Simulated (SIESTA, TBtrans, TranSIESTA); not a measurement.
# Transport through 1 layer of Au in Mo(100), on the host's in-plane sites, first of a series, part 3 of 3

Aim: the trend of the conductance over a series that starts from 1 layer of Au in Mo(100), on the host's in-plane sites. The current runs along the third cell vector; the first and last atoms are layers of the leads.

SIESTA 5.4.2, TranSIESTA 5.4.2 and TBtrans 5.4.2; PBEsol, numerical atomic orbitals (SZP), PseudoDojo norm-conserving files converted to PSML; Green functions with half-infinite leads (the session's first sound run).

So far, conductance (G₀): step 4 (transmission at zero bias, 14 atoms, case layers 1) 0.636; step 6 (2 layers of Au in Mo(100), on the host's in-plane sites, case …) 0.462; step 8 (16 atoms, case layers 3) 0.358.

**9. The junction at zero bias, 16 atoms, case layers 4**

This step: PBEsol, numerical atomic orbitals (SZP), PseudoDojo norm-conserving files converted to PSML; open system by non-equilibrium Green functions (TranSIESTA 5.4.2).

System of this step: 4 layers of Au in Mo(100), on the host's in-plane sites. The cell holds 16 atoms: 12 Mo and 4 Au. Cell: a = 3.160 Å, b = 3.160 Å, c = 26.222 Å, α = 90.0°, β = 90.0°, γ = 90.0°. Regions: left electrode layer, 4 atoms (4 Mo); scattering region, 8 atoms (4 Mo and 4 Au); right electrode layer, 4 atoms (4 Mo). The structure's axis is c.

Changed here: layers 4.

Input file DEV.fdf:

```
SystemLabel DEV
NumberOfAtoms 16
NumberOfSpecies 2
%block ChemicalSpeciesLabel
  1 42 Mo
  2 79 Au
%endblock ChemicalSpeciesLabel
LatticeConstant 1.0 Ang
%block LatticeVectors
  3.160000 0.000000 0.000000
  0.000000 3.160000 0.000000
  0.000000 0.000000 26.221628
%endblock LatticeVectors
AtomicCoordinatesFormat Ang
%block AtomicCoordinatesAndAtomicSpecies
  0.000000 0.000000 0.790000 1
  1.580000 1.580000 2.370000 1
  0.000000 0.000000 3.950000 1
  1.580000 1.580000 5.530000 1
  0.000000 0.000000 7.110000 1
  1.580000 1.580000 8.690000 1
  0.000000 0.000000 10.387704 2
  1.580000 1.580000 12.203111 2
  0.000000 0.000000 14.018518 2
  1.580000 1.580000 15.833925 2
  0.000000 0.000000 17.531628 1
  1.580000 1.580000 19.111628 1
  0.000000 0.000000 20.691628 1
  1.580000 1.580000 22.271628 1
  0.000000 0.000000 23.851628 1
  1.580000 1.580000 25.431628 1
%endblock AtomicCoordinatesAndAtomicSpecies
XC.Functional GGA
XC.Authors PBEsol
PAO.BasisSize SZP
PAO.EnergyShift 0.01 Ry
PAO.SplitNorm 0.15
Mesh.Cutoff 300 Ry
ElectronicTemperature 300 K
Spin non-polarized
MaxSCFIterations 200
SCF.MustConverge true
SCF.DM.Tolerance 0.002
SCF.H.Tolerance 0.03 eV
TS.SCF.DM.Tolerance 0.0001
TS.SCF.H.Tolerance 2.205e-04 Ry
SCF.Mixer.Method Pulay
SCF.Mixer.Weight 0.05
SCF.Mixer.History 10
WriteMullikenPop 1
%block kgrid.MonkhorstPack
  8 0 0 0.0
  0 8 0 0.0
  0 0 2 0.0
%endblock kgrid.MonkhorstPack
%block TS.Elecs
  Left
  Right
%endblock TS.Elecs
%block TS.Elec.Left
  HS ELEC.TSHS
  DM-init bulk
  chemical-potential Left
  semi-inf-direction -A3
  electrode-position 1
  bulk true
  Eta 0.0001 eV
  Out-of-core true
  tbt.Out-of-core false
%endblock TS.Elec.Left
%block TS.Elec.Right
  HS ELEC.TSHS
  DM-init bulk
  chemical-potential Right
  semi-inf-direction +A3
  electrode-position end -1
  bulk true
  Eta 0.0001 eV
  Out-of-core true
  tbt.Out-of-core false
%endblock TS.Elec.Right
%block TS.ChemPots
  Left
  Right
%endblock TS.ChemPots
%block TS.ChemPot.Left
  mu V/2
  contour.eq
    begin
      C-Left
      T-Left
    end
%endblock TS.ChemPot.Left
%block TS.Contour.C-Left
  part circle
  from -130.0 eV + V/2 to -10 kT + V/2
  points 40
  method g-legendre
%endblock TS.Contour.C-Left
%block TS.Contour.T-Left
  part tail
  from prev to inf
  points 10
  method g-fermi
%endblock TS.Contour.T-Left
%block TS.ChemPot.Right
  mu -V/2
  contour.eq
    begin
      C-Right
      T-Right
    end
%endblock TS.ChemPot.Right
%block TS.Contour.C-Right
  part circle
  from -130.0 eV - V/2 to -10 kT - V/2
  points 40
  method g-legendre
%endblock TS.Contour.C-Right
%block TS.Contour.T-Right
  part tail
  from prev to inf
  points 10
  method g-fermi
%endblock TS.Contour.T-Right
TS.Elecs.Neglect.Principal true
TS.Contours.Eq.Pole 2.5 eV
%block TS.Contours.nEq
  neq
%endblock TS.Contours.nEq
%block TS.Contour.nEq.neq
  part line
  from -|V|/2 - 5 kT to |V|/2 + 5 kT
  delta 0.02 eV
  method mid-rule
%endblock TS.Contour.nEq.neq
Diag.ParallelOverK true
SaveElectrostaticPotential true
DM.UseSaveDM true
SolutionMethod transiesta
TS.Voltage 0 eV
TS.SCF.dQ.Converge false
TS.Contours.nEq.Eta 0.005 eV
```

Command:

```console
OMP_NUM_THREADS=1 mpirun -n 4 siesta DEV.fdf > s3.scf0.out
```

The log of the run:

```text
[...]
initatomlists: Number of atoms, orbitals, and projectors:     16   208   316
siesta: k-grid: Number of k-points = 77
ts: Voltage                                         =    0.0000 Volts
Attempting to read DM, EDM from TSDE file... Failed...
Attempting to read DM from file... Failed...
InitMesh: MESH = 36 x 36 x 288 = 373248
[...]
iscf     Eharris(eV)        E_KS(eV)     FreeEng(eV)     dDmax    Ef(eV) dHmax(eV)
[...]
ts-scf:   13   -45616.006739   -45615.994900   -45615.994900  0.000100 -3.707158  0.010009
[...]
ts-scf:   15   -45615.971082   -45615.980383   -45615.980383  0.000124 -3.707158  0.001329
ts-q:   130.967    54.871     1.081    54.871     1.081 -0.201E-03
ts-scf:   16   -45615.978684   -45615.979545   -45615.979545  0.000010 -3.707158  0.000911
[...]
SCF Convergence by DM+H criterion
max |DM_out - DM_in|         :     0.0000097546
max |H_out - H_in|      (eV) :     0.0009114985
     Q(TS) - Q(dev)          :    -0.0002013268
SCF cycle converged after 16 iterations
Total charge                  [Q]  :    243.99980
Excess charge                [dQ]  : -2.01327E-04
siesta:         Total =  -38974.298254
siesta:         Fermi =      -3.707158
Job completed
```

Elapsed: 51 s, on 4 MPI ranks of AMD EPYC 9B45 (Zen 5), shared host; peak memory 0.97 GiB.

The open region is not held to a fixed charge; it ends 2.0e-4 electron under neutrality, which is small.

**10. T(E) at 0 V, 16 atoms, case layers 4**

This step: PBEsol, numerical atomic orbitals (SZP), PseudoDojo norm-conserving files converted to PSML; open system by non-equilibrium Green functions (TBtrans 5.4.2).

Input file TBT.fdf:

```
TS.Voltage 0 eV
%block TBT.k
  16 0 0 0.0
  0 16 0 0.0
  0 0 1 0.0
%endblock TBT.k
%block TBT.Contour.line
  from -1.02 eV to 1.02 eV
  delta 0.04 eV
  method mid-rule
%endblock TBT.Contour.line
TBT.T.Bulk true
TBT.DOS.Gf true
TBT.T.Eig 0
TBT.Elecs.Eta 0.0001 eV
%include DEV.fdf
```

Command:

```console
OMP_NUM_THREADS=1 mpirun -n 4 tbtrans TBT.fdf > s3.tbt0.out
```

The log of the run:

```text
[set-up: chosen lines alone; mixer, timer, moment and ruler lines and repeats of a warning are left out throughout]
                           *  WELCOME TO TBtrans  *
reinit: Reading from file TBT.fdf
reinit: System Label: DEV
tbt: Number of transport k-points = 130
tbt: Electronic temperature (reference)             =  300.0000 K
tbt: No applied bias
tbt:           >> Electrodes <<
tbt: >> Left
tbt:   Chemical shift                               =    0.000000 eV
tbt:   Electronic temperature                       =  300.000000 K
[...]
tbt:   Chemical shift                               =    0.000000 eV
tbt:   Electronic temperature                       =  300.000000 K
tbt:   Electrode self-energy imaginary Eta          =  0.1000E-03 eV
ts:              >> TBtrans contour <<
 Left principal cell is perfect!
 Right principal cell is perfect!
Region (8): [A]-device
  [ 5 -- 12 ]
  [ 1 -- 4 ]
  [ 5 -- 8 ]
  [ 13 -- 16 ]
  [ 9 -- 12 ]
Region (3): [TRI] device region
tbt: [memory] sum of electrode and sparse: 4.498 MB
tbt: Estimated file size of DEV.TBT.nc: 5.344 MB
[...]
Currents (ensure entire Fermi function window):
Left -> Right, V [V] / I [A]:  0.00000     V /  0.00000     A
Left -> Right, V [V] / P [W]:  0.00000     V /  0.00000     W
```

The job ended after 15 s (4 MPI ranks; peak memory 0.19 GiB).

One spin. The transmission by energy, zero at the Fermi level:

```tsv
energy (eV)	transmission
-1.000	0.461
-0.960	0.473
-0.920	0.426
-0.880	0.422
-0.800	0.421
-0.720	0.441
-0.640	0.435
-0.600	0.474
-0.520	0.452
-0.440	0.376
-0.360	0.386
-0.320	0.385
-0.280	0.408
-0.240	0.403
-0.160	0.374
-0.120	0.339
-0.040	0.319
0.000	0.323
0.040	0.341
0.120	0.347
0.160	0.359
0.200	0.383
0.240	0.364
0.320	0.352
0.360	0.345
0.440	0.386
0.520	0.389
0.600	0.456
0.640	0.431
0.720	0.397
0.800	0.304
0.880	0.294
0.920	0.276
1.000	0.210
```

The conductance is 0.328 G0, 0.52 times that of the case layers 1. Per area that is a resistance of 0.00393 Ω µm², or 3.17 fΩ m² once the contact resistance of the lead's 1.691 channels (thermal mean) is taken off.

**11. Self-consistent junction, 0 V, 18 atoms, case layers 5**

This step: PBEsol, numerical atomic orbitals (SZP), PseudoDojo norm-conserving files converted to PSML; open system by non-equilibrium Green functions (TranSIESTA 5.4.2).

System of this step: 5 layers of Au in Mo(100), on the host's in-plane sites. The cell holds 18 atoms: 13 Mo and 5 Au. Its edges and angles: a = 3.160 Å, b = 3.160 Å, c = 29.617 Å, α = 90.0°, β = 90.0°, γ = 90.0°. Regions: left electrode layer, 4 atoms (4 Mo); scattering region, 10 atoms (5 Mo and 5 Au); right electrode layer, 4 atoms (4 Mo). The structure's axis is c.

Changed here: layers 5.

Changes to DEV.fdf since step 9:

```diff
@@ -1,3 +1,3 @@
 SystemLabel DEV
-NumberOfAtoms 16
+NumberOfAtoms 18
 NumberOfSpecies 2
@@ -11,3 +11,3 @@
   0.000000 3.160000 0.000000
-  0.000000 0.000000 26.221628
+  0.000000 0.000000 29.617035
 %endblock LatticeVectors
@@ -25,8 +25,10 @@
   1.580000 1.580000 15.833925 2
-  0.000000 0.000000 17.531628 1
-  1.580000 1.580000 19.111628 1
-  0.000000 0.000000 20.691628 1
-  1.580000 1.580000 22.271628 1
-  0.000000 0.000000 23.851628 1
-  1.580000 1.580000 25.431628 1
+  0.000000 0.000000 17.649332 2
+  1.580000 1.580000 19.347035 1
+  0.000000 0.000000 20.927035 1
+  1.580000 1.580000 22.507035 1
+  0.000000 0.000000 24.087035 1
+  1.580000 1.580000 25.667035 1
+  0.000000 0.000000 27.247035 1
+  1.580000 1.580000 28.827035 1
 %endblock AtomicCoordinatesAndAtomicSpecies
```

Command:

```console
OMP_NUM_THREADS=1 mpirun -n 4 siesta DEV.fdf > s4.scf0.out
```

The log of the run:

```text
[...]
initatomlists: Number of atoms, orbitals, and projectors:     18   234   359
siesta: k-grid: Number of k-points = 77
ts: Voltage                                         =    0.0000 Volts
Attempting to read DM, EDM from TSDE file... Failed...
Attempting to read DM from file... Failed...
InitMesh: MESH = 36 x 36 x 320 = 414720
[...]
iscf     Eharris(eV)        E_KS(eV)     FreeEng(eV)     dDmax    Ef(eV) dHmax(eV)
[...]
ts-scf:   15   -51536.879879   -51536.907687   -51536.907687  0.000443 -3.703634  0.007486
[...]
ts-scf:   17   -51536.928621   -51536.917171   -51536.917171  0.000133 -3.703634  0.001313
ts-q:   163.928    54.871     1.082    54.871     1.119 -0.243E-04
ts-scf:   18   -51536.920664   -51536.918897   -51536.918897  0.000031 -3.703634  0.000940
[...]
SCF Convergence by DM+H criterion
max |DM_out - DM_in|         :     0.0000312161
max |H_out - H_in|      (eV) :     0.0009400088
     Q(TS) - Q(dev)          :    -0.0000242745
SCF cycle converged after 18 iterations
Total charge                  [Q]  :    276.99998
Excess charge                [dQ]  : -2.42745E-05
siesta:         Total =  -44895.237606
siesta:         Fermi =      -3.703634
Job completed
```

It took 66 s on 4 MPI ranks; peak memory 1 GiB.

The open region is not held to a fixed charge; it ends 2.4e-5 electron under neutrality, which is small.

**12. T(E) at 0 V, 18 atoms, case layers 5**

This step: PBEsol, numerical atomic orbitals (SZP), PseudoDojo norm-conserving files converted to PSML; open system by non-equilibrium Green functions (TBtrans 5.4.2).

TBT.fdf is that of step 10.

Command:

```console
OMP_NUM_THREADS=1 mpirun -n 4 tbtrans TBT.fdf > s4.tbt0.out
```

The log of the run:

```text
[set-up: chosen lines alone; mixer, timer, moment and ruler lines and repeats of a warning are left out throughout]
                           *  WELCOME TO TBtrans  *
reinit: Reading from file TBT.fdf
reinit: System Label: DEV
tbt: Number of transport k-points = 130
tbt: Electronic temperature (reference)             =  300.0000 K
tbt: No applied bias
tbt:           >> Electrodes <<
tbt: >> Left
tbt:   Chemical shift                               =    0.000000 eV
tbt:   Electronic temperature                       =  300.000000 K
[...]
tbt:   Electronic temperature                       =  300.000000 K
tbt:   Electrode self-energy imaginary Eta          =  0.1000E-03 eV
ts:              >> TBtrans contour <<
 Left principal cell is perfect!
 Right principal cell is perfect!
Region (10): [A]-device
  [ 5 -- 14 ]
  [ 1 -- 4 ]
  [ 5 -- 8 ]
  [ 15 -- 18 ]
  [ 11 -- 14 ]
Region (3): [TRI] device region
tbt: [memory] sum of electrode and sparse: 4.882 MB
tbt: Estimated file size of DEV.TBT.nc: 6.002 MB
[...]
Currents (ensure entire Fermi function window):
Left -> Right, V [V] / I [A]:  0.00000     V /  0.00000     A
Left -> Right, V [V] / P [W]:  0.00000     V /  0.00000     W
```

It took 16 s on 4 MPI ranks; peak memory 0.2 GiB.

One spin. The transmission by energy, zero at the Fermi level:

```tsv
energy (eV)	transmission
-1.000	0.482
-0.960	0.491
-0.920	0.430
-0.800	0.435
-0.720	0.427
-0.640	0.440
-0.600	0.384
-0.520	0.349
-0.440	0.331
-0.320	0.338
-0.240	0.377
-0.160	0.424
-0.040	0.360
0.000	0.371
0.040	0.361
0.160	0.403
0.240	0.379
0.320	0.360
0.360	0.383
0.440	0.335
0.520	0.307
0.600	0.348
0.720	0.342
0.800	0.335
0.920	0.336
1.000	0.336
```

The conductance is 0.367 G0, 0.58 times that of the case layers 1. Per area that is a resistance of 0.00351 Ω µm², or 2.75 fΩ m² once the contact resistance of the lead's 1.691 channels (thermal mean) is taken off.

**13. The junction at zero bias, 18 atoms, case layers 6**

This step: PBEsol, numerical atomic orbitals (SZP), PseudoDojo norm-conserving files converted to PSML; open system by non-equilibrium Green functions (TranSIESTA 5.4.2).

System of this step: 6 layers of Au in Mo(100), on the host's in-plane sites. The cell holds 18 atoms: 12 Mo and 6 Au. Its edges and angles: a = 3.160 Å, b = 3.160 Å, c = 29.852 Å, α = 90.0°, β = 90.0°, γ = 90.0°. Regions: left electrode layer, 4 atoms (4 Mo); scattering region, 10 atoms (4 Mo and 6 Au); right electrode layer, 4 atoms (4 Mo). The structure's axis is c.

Changed here: layers 6.

Changes to DEV.fdf since step 11:

```diff
@@ -11,3 +11,3 @@
   0.000000 3.160000 0.000000
-  0.000000 0.000000 29.617035
+  0.000000 0.000000 29.852442
 %endblock LatticeVectors
@@ -26,9 +26,9 @@
   0.000000 0.000000 17.649332 2
-  1.580000 1.580000 19.347035 1
-  0.000000 0.000000 20.927035 1
-  1.580000 1.580000 22.507035 1
-  0.000000 0.000000 24.087035 1
-  1.580000 1.580000 25.667035 1
-  0.000000 0.000000 27.247035 1
-  1.580000 1.580000 28.827035 1
+  1.580000 1.580000 19.464739 2
+  0.000000 0.000000 21.162442 1
+  1.580000 1.580000 22.742442 1
+  0.000000 0.000000 24.322442 1
+  1.580000 1.580000 25.902442 1
+  0.000000 0.000000 27.482442 1
+  1.580000 1.580000 29.062442 1
 %endblock AtomicCoordinatesAndAtomicSpecies
```

Command:

```console
OMP_NUM_THREADS=1 mpirun -n 4 siesta DEV.fdf > s5.scf0.out
```

The log of the run:

```text
[...]
initatomlists: Number of atoms, orbitals, and projectors:     18   234   366
siesta: k-grid: Number of k-points = 77
ts: Voltage                                         =    0.0000 Volts
Attempting to read DM, EDM from TSDE file... Failed...
Attempting to read DM from file... Failed...
InitMesh: MESH = 36 x 36 x 320 = 414720
[...]
iscf     Eharris(eV)        E_KS(eV)     FreeEng(eV)     dDmax    Ef(eV) dHmax(eV)
[...]
ts-scf:   14   -53635.521463   -53635.499000   -53635.499000  0.000263 -3.712268  0.030715
[...]
ts-scf:   16   -53635.503336   -53635.499461   -53635.499461  0.000039 -3.712268  0.003063
ts-q:   168.965    54.871     1.082    54.871     1.082 -0.113E-02
ts-scf:   17   -53635.510613   -53635.505089   -53635.505089  0.000037 -3.712268  0.001427
[...]
SCF Convergence by DM+H criterion
max |DM_out - DM_in|         :     0.0000366490
max |H_out - H_in|      (eV) :     0.0014268754
     Q(TS) - Q(dev)          :    -0.0011258641
SCF cycle converged after 17 iterations
Total charge                  [Q]  :    281.99887
Excess charge                [dQ]  : -1.12586E-03
siesta:         Total =  -46993.823798
siesta:         Fermi =      -3.712268
Job completed
```

The job ended after 55 s (4 MPI ranks; peak memory 0.96 GiB).

The open region is not held to a fixed charge; it ends 0.0011 electron under neutrality, which is small.

**14. Transmission at zero bias, 18 atoms, case layers 6**

This step: PBEsol, numerical atomic orbitals (SZP), PseudoDojo norm-conserving files converted to PSML; open system by non-equilibrium Green functions (TBtrans 5.4.2).

TBT.fdf is that of step 12.

Command:

```console
OMP_NUM_THREADS=1 mpirun -n 4 tbtrans TBT.fdf > s5.tbt0.out
```

The log of the run:

```text
[set-up: chosen lines alone; mixer, timer, moment and ruler lines and repeats of a warning are left out throughout]
                           *  WELCOME TO TBtrans  *
reinit: Reading from file TBT.fdf
reinit: System Label: DEV
tbt: Number of transport k-points = 130
tbt: Electronic temperature (reference)             =  300.0000 K
tbt: No applied bias
tbt:           >> Electrodes <<
tbt: >> Left
tbt:   Chemical shift                               =    0.000000 eV
tbt:   Electronic temperature                       =  300.000000 K
[...]
tbt:   Electronic temperature                       =  300.000000 K
tbt:   Electrode self-energy imaginary Eta          =  0.1000E-03 eV
ts:              >> TBtrans contour <<
 Left principal cell is perfect!
 Right principal cell is perfect!
Region (10): [A]-device
  [ 5 -- 14 ]
  [ 1 -- 4 ]
  [ 5 -- 8 ]
  [ 15 -- 18 ]
  [ 11 -- 14 ]
Region (3): [TRI] device region
tbt: [memory] sum of electrode and sparse: 4.772 MB
tbt: Estimated file size of DEV.TBT.nc: 6.002 MB
[...]
Currents (ensure entire Fermi function window):
Left -> Right, V [V] / I [A]:  0.00000     V /  0.00000     A
Left -> Right, V [V] / P [W]:  0.00000     V /  0.00000     W
```

The job ended after 15 s (4 MPI ranks; peak memory 0.21 GiB).

One spin. Transmission against energy, zero at the Fermi level:

```tsv
energy (eV)	transmission
-1.000	0.470
-0.960	0.477
-0.880	0.441
-0.840	0.416
-0.800	0.428
-0.720	0.416
-0.680	0.387
-0.640	0.392
-0.560	0.403
-0.520	0.364
-0.440	0.309
-0.400	0.324
-0.360	0.358
-0.280	0.344
-0.240	0.365
-0.200	0.351
-0.120	0.308
-0.080	0.329
-0.040	0.336
0.000	0.345
0.040	0.351
0.080	0.332
0.120	0.322
0.200	0.304
0.240	0.366
0.280	0.414
0.360	0.393
0.400	0.382
0.440	0.409
0.520	0.456
0.560	0.468
0.640	0.397
0.680	0.338
0.720	0.299
0.800	0.272
0.840	0.318
0.880	0.338
0.960	0.263
1.000	0.228
```

The conductance is 0.341 G0, 0.54 times that of the case layers 1. Per area that is a resistance of 0.00378 Ω µm², or 3.02 fΩ m² once the contact resistance of the lead's 1.691 channels (thermal mean) is taken off.

**15. Comparing the runs**

The runs compared:

```tsv
case	conductance (G₀)
layers 1	0.6364
layers 2	0.4623
layers 3	0.3575
layers 4	0.3279
layers 5	0.3671
layers 6	0.3408
```

The runs together. Transmission against energy, zero at the Fermi level:

```tsv
energy (eV)	layers 1	layers 2	layers 3	layers 4	layers 5	layers 6
-1.000	0.932	0.661	0.517	0.461	0.482	0.470
-0.920	0.885	0.630	0.491	0.426	0.430	0.451
-0.800	0.858	0.606	0.513	0.421	0.435	0.428
-0.680	0.656	0.549	0.456	0.408	0.414	0.387
-0.600	0.617	0.494	0.427	0.474	0.384	0.368
-0.560	0.637	0.506	0.440	0.453	0.362	0.403
-0.520	0.626	0.485	0.407	0.452	0.349	0.364
-0.400	0.574	0.488	0.401	0.395	0.341	0.324
-0.280	0.554	0.448	0.360	0.408	0.346	0.344
-0.200	0.531	0.467	0.335	0.387	0.395	0.351
-0.120	0.596	0.492	0.321	0.339	0.414	0.308
0.000	0.653	0.459	0.349	0.323	0.371	0.345
0.120	0.644	0.476	0.359	0.347	0.386	0.322
0.200	0.567	0.425	0.313	0.383	0.394	0.304
0.280	0.601	0.431	0.343	0.363	0.374	0.414
0.320	0.632	0.432	0.346	0.352	0.360	0.371
0.400	0.586	0.518	0.402	0.355	0.330	0.382
0.520	0.583	0.582	0.436	0.389	0.307	0.456
0.600	0.596	0.538	0.373	0.456	0.348	0.452
0.680	0.578	0.541	0.338	0.415	0.353	0.338
0.800	0.619	0.535	0.300	0.304	0.335	0.272
0.920	0.723	0.469	0.310	0.276	0.336	0.301
1.000	0.642	0.374	0.282	0.210	0.336	0.228
```

**16. Trend over the series**

This step: conductance over a series of junctions (SIESTA post-processed).

The members are gathered to read the trend.

Table of conductance by layers:

```tsv
layers	conductance (G0 = 2e²/h, a cell)
1.00	0.636
2.00	0.462
3.00	0.358
4.00	0.328
5.00	0.367
6.00	0.341
```

**17. What came out**

- conductance, layers 1: 0.636 G₀
- conductance, layers 6: 0.341 G₀

The conductance goes from 0.636 to 0.341 G0 as the number of layers goes from 1 to 6, not monotonically: its largest value, 0.636 G0, lies at 1 and its least, 0.328 G0, at 4. In the case layers 1 the junction passes 38 % of what the lead's channels allow. The geometry stands as built, unrelaxed; at zero bias the first case bears forces up to 1.1 eV/Å on atoms away from the electrode layers. The transverse mesh and the energy step were not refined, so the conductance is not shown to be converged. TranSIESTA warns that the electrodes have fewer than the 20 k-points along the current that it recommends. The film keeps the host's in-plane lattice and layer stacking, a strained phase that need not be stable. On a (100) face fcc and bcc stackings are joined by the ratio c/a, 1 for bcc and 1.41 for fcc; the thickest film has 1.15. Spin-orbit coupling is left out. Of the session's 22 records, 8 are not shown: repeated electrode runs and relaxations, cycles of the same form as earlier ones, some side tests of settings, or summaries that rest on unsound runs.

[Logs are printed without paths, hosts, clocks, repeated set-up lines and the standing remarks that a program may print on its own settings, such as how far it seeks lower states.]

[Hosts, paths, dates, database ids (printed as entryN), source tags and the programs' standing remarks are cut or masked in the printed files.]

[The hand estimate by Mott's formula is printed only where it lies within 25 % of the full integral.]
